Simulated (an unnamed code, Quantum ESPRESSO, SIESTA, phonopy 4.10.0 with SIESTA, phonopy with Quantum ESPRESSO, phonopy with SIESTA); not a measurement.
# Rb3SBr (Pm-3m): what a setting does to phonons from forces, part 2 of 2

Aim: how the phonons of Rb3SBr (Pm-3m) from displaced cells move with one setting.

Quantum ESPRESSO 7.5; DFT PBE, plane waves, GBRV ultrasoft pseudopotentials (first level; the others are named where they enter).

So far, highest optical zone-centre mode (no LO-TO term) (cm⁻¹): step 5 (from forces to phonons, Quantum ESPRESSO PBE (own cell)) 180; step 7 (force constants by phonopy, energy shift 0.001 Ry) 220; step 10 (force constants by phonopy, energy shift 0.005 Ry) 218; step 13 (from forces to phonons, energy shift 0.01 Ry) 213; step 16 (force constants by phonopy, energy shift 0.02 Ry) 213.

The structure was built from a prototype and need not be the compound's stable phase.

## 17. The two compared: Quantum ESPRESSO PBE GBRV ultrasoft 40 (own cell) and SIESTA PBE DZP, shift 0.02 Ry (continued)

Optical modes, paired by symmetry label. Frequencies side by side, by row:

```tsv
q (reciprocal lattice)	mode	Quantum ESPRESSO PBE GBRV ultrasoft 40 (own cell) (cm⁻¹)	SIESTA PBE DZP, shift 0.02 Ry (cm⁻¹)
0 0 0	1	-39.67	-36.01
0 0 0	2	-39.67	-36.01
0 0 0	3	-39.67	-36.01
0 0 0	4	-21.98	-62.6
0 0 0	5	-21.98	-62.6
0 0 0	6	-21.98	-62.6
0 0 0	10	64.41	66.9
0 0 0	11	64.41	66.9
0 0 0	12	64.41	66.9
0 0 0	13	179.6	213
0 0 0	14	179.6	213
0 0 0	15	179.6	213
```

The largest difference on the solved modes is 40.6 cm⁻¹, 23 % of the first level's highest frequency, on a mode that goes from 22i to 63i cm⁻¹.

## 18. Forces on displaced atoms, energy shift 0.05 Ry

forces.py reads:

```python
import os
import numpy as np
from ase.io import read, write
from ase.units import Rydberg
from ase.calculators.siesta import Siesta
from ase.calculators.siesta.parameters import Species
from glob import glob

def calculator(label):
    return Siesta(label='siesta', directory=label, command='mpirun -n 4 siesta < PREFIX.fdf > PREFIX.out', xc='PBE', basis_set='DZP',
                  energy_shift=0.05 * Rydberg, mesh_cutoff=800 * Rydberg, spin='non-polarized', pseudo_path=os.path.abspath('pseudo'), symlink_pseudos=True,
                  species=[Species(symbol=e, basis_set='DZP', pseudopotential=e + '.psml') for e in ['Br', 'S', 'Rb']],
                  fdf_arguments={'kgrid.MonkhorstPack': ['4 0 0 0.0', '0 4 0 0.0', '0 0 4 0.0'], 'SCF.DM.Tolerance': 1e-6, 'MaxSCFIterations': 200, 'SCF.MustConverge': True,
                                 'ElectronicTemperature': '0.01 eV', 'SCF.Mixer.Weight': 0.2, 'SCF.Mixer.History': 8, 'Diag.ParallelOverK': True,
                                 'Grid.CellSampling': ['0.5 0.5 0.0', '0.5 0.0 0.5', '0.0 0.5 0.5']})

forces = []
for name in sorted(glob('POSCAR-*')):
    atoms = read(name, format='vasp')
    atoms.calc = calculator(name.replace('POSCAR', 'disp'))
    forces.append(atoms.get_forces())
    print(name, 'energy', round(atoms.get_potential_energy(), 6), 'eV  largest force', round(float(abs(forces[-1]).max()), 5), 'eV/A', flush=True)
np.save('forces.npy', np.array(forces))
```

POSCAR reads:

```
Br S  Rb
 1.0000000000000000
     6.3102210999999953    0.0000000000000000    0.0000000000000000
     0.0000000000000000    6.3102210999999953    0.0000000000000000
     0.0000000000000000    0.0000000000000000    6.3102210999999953
 Br  S   Rb 
   1   1   3
Direct
  0.0000000000000000  0.0000000000000000  0.0000000000000000
  0.5000000000000000  0.5000000000000000  0.5000000000000000
  0.5000000000000000  0.5000000000000000  0.0000000000000000
  0.5000000000000000  0.0000000000000000  0.5000000000000000
  0.0000000000000000  0.5000000000000000  0.5000000000000000
```

displace.py reads:

```python
import phonopy
from phonopy.interface.calculator import read_crystal_structure, write_supercells_with_displacements

cell, info = read_crystal_structure('POSCAR', interface_mode='vasp')
ph = phonopy.Phonopy(cell, supercell_matrix=[1, 1, 1], primitive_matrix='P')
ph.generate_displacements(distance=0.02)
write_supercells_with_displacements('vasp', ph.supercell, ph.supercells_with_displacements)
ph.save('phonopy_disp.yaml')
print(len(ph.supercells_with_displacements), 'displaced supercells of', len(ph.supercell), 'atoms')
```

On the command line:

```console
$ python displace.py
$ python forces.py
```

The largest force components lie between 0.030 and 0.082 eV/Å.

## 19. From forces to phonons, energy shift 0.05 Ry

phonons.py reads:

```python
import numpy as np
import phonopy

ph = phonopy.load('phonopy_disp.yaml', produce_fc=False, is_nac=False)
f = np.load('forces.npy')
ph.forces = f - f.mean(axis=1, keepdims=True)
ph.produce_force_constants()
ph.symmetrize_force_constants()
ph.run_qpoints([[0, 0, 0]])
print('THz', np.round(ph.qpoints.frequencies[0], 3))
ph.set_irreps([0, 0, 0], degeneracy_tolerance=0.05)
ph.show_irreps()
```

On the command line:

```console
$ python phonons.py
```

The highest optical mode goes from 180 cm⁻¹ in the first run to 217 cm⁻¹ in the same cell.

## 20. Side by side: Quantum ESPRESSO PBE GBRV ultrasoft 40 (own cell) and SIESTA PBE DZP, shift 0.05 Ry

Worked out from the results:

```yaml
root_mean_square_difference: 41.05 cm⁻¹
largest_difference: 58.42 cm⁻¹
```

Optical modes, paired by symmetry label. Frequencies side by side, by row:

```tsv
q (reciprocal lattice)	mode	Quantum ESPRESSO PBE GBRV ultrasoft 40 (own cell) (cm⁻¹)	SIESTA PBE DZP, shift 0.05 Ry (cm⁻¹)
0 0 0	1	-39.67	-98.09
0 0 0	2	-39.67	-98.09
0 0 0	3	-39.67	-98.09
0 0 0	4	-21.98	-65.69
0 0 0	5	-21.98	-65.69
0 0 0	6	-21.98	-65.69
0 0 0	10	64.41	70.83
0 0 0	11	64.41	70.83
0 0 0	12	64.41	70.83
0 0 0	13	179.6	216.7
0 0 0	14	179.6	216.7
0 0 0	15	179.6	216.7
```

The largest difference on the solved modes is 58.4 cm⁻¹, 33 % of the first level's highest frequency, on a mode that goes from 40i to 98i cm⁻¹.

## 21. All levels side by side

Results are set side by side.

Optical modes at the zone centre, no LO-TO term. Levels:

```tsv
level	volume (Å³/atom)	highest (cm⁻¹)	median (cm⁻¹)	lowest optical (cm⁻¹)	imaginary modes
Quantum ESPRESSO PBE GBRV ultrasoft 40 (own cell)	50.25	179.6	21.2	-39.7	6
SIESTA PBE DZP, shift 0.001 Ry	50.25	220.2	17.3	-42.5	6
SIESTA PBE DZP, shift 0.005 Ry	50.25	218	16.7	-70	6
SIESTA PBE DZP, shift 0.01 Ry	50.25	213.4	19.9	-79.5	6
SIESTA PBE DZP, shift 0.02 Ry	50.25	213	15.4	-62.6	6
SIESTA PBE DZP, shift 0.05 Ry	50.25	216.7	2.6	-98.1	6
```

The highest mode spans 179.6 to 220.2 cm⁻¹ over the rows.

## 22. Outcome

| Item | Value |
| --- | --- |
| space group after relaxation | Pm-3m |
| highest and lowest optical mode, Quantum ESPRESSO PBE GBRV ultrasoft 40 (own cell) | 180 and -40 cm⁻¹ |
| highest and lowest optical mode, SIESTA PBE DZP, shift 0.001 Ry | 220 and -42 cm⁻¹ |
| highest and lowest optical mode, SIESTA PBE DZP, shift 0.005 Ry | 218 and -70 cm⁻¹ |
| highest and lowest optical mode, SIESTA PBE DZP, shift 0.01 Ry | 213 and -80 cm⁻¹ |
| highest and lowest optical mode, SIESTA PBE DZP, shift 0.02 Ry | 213 and -63 cm⁻¹ |
| highest and lowest optical mode, SIESTA PBE DZP, shift 0.05 Ry | 217 and -98 cm⁻¹ |
| highest optical zone-centre mode (no LO-TO term) (first level) | 179.6 cm⁻¹ |

In words: No other member holds the modes within 2 cm⁻¹ of shift 0.001 Ry; the nearest moves one by 29.8 cm⁻¹, so the series doesn't show convergence. Against the plane-wave reference shift 0.001 Ry misses by 12 % of its highest frequency (root mean square), an offset that the series doesn't resolve (program, basis, potentials). With Quantum ESPRESSO PBE the optical modes of Rb3SBr at the zone centre run from 40i to 180 cm⁻¹, so the structure is a saddle point at this level. Without the LO-TO term the highest polar mode is the transverse one. Every level has imaginary modes at the zone centre, so this structure is a saddle point. All members share one cell. These are harmonic frequencies at zero temperature: anharmonic shifts and linewidths and thermal expansion are left out. The structure is a hypothetical one, built on a prototype.

[Host names and launcher messages were left out of these logs when they were recorded.]

[Logs are printed without paths, hosts, clocks, repeated set-up lines and the standing remarks that a program may print on its own settings, such as how far it seeks lower states.]

[Hosts, paths, dates, database ids (printed as entryN), source tags and the programs' standing remarks are cut or masked in the printed files.]
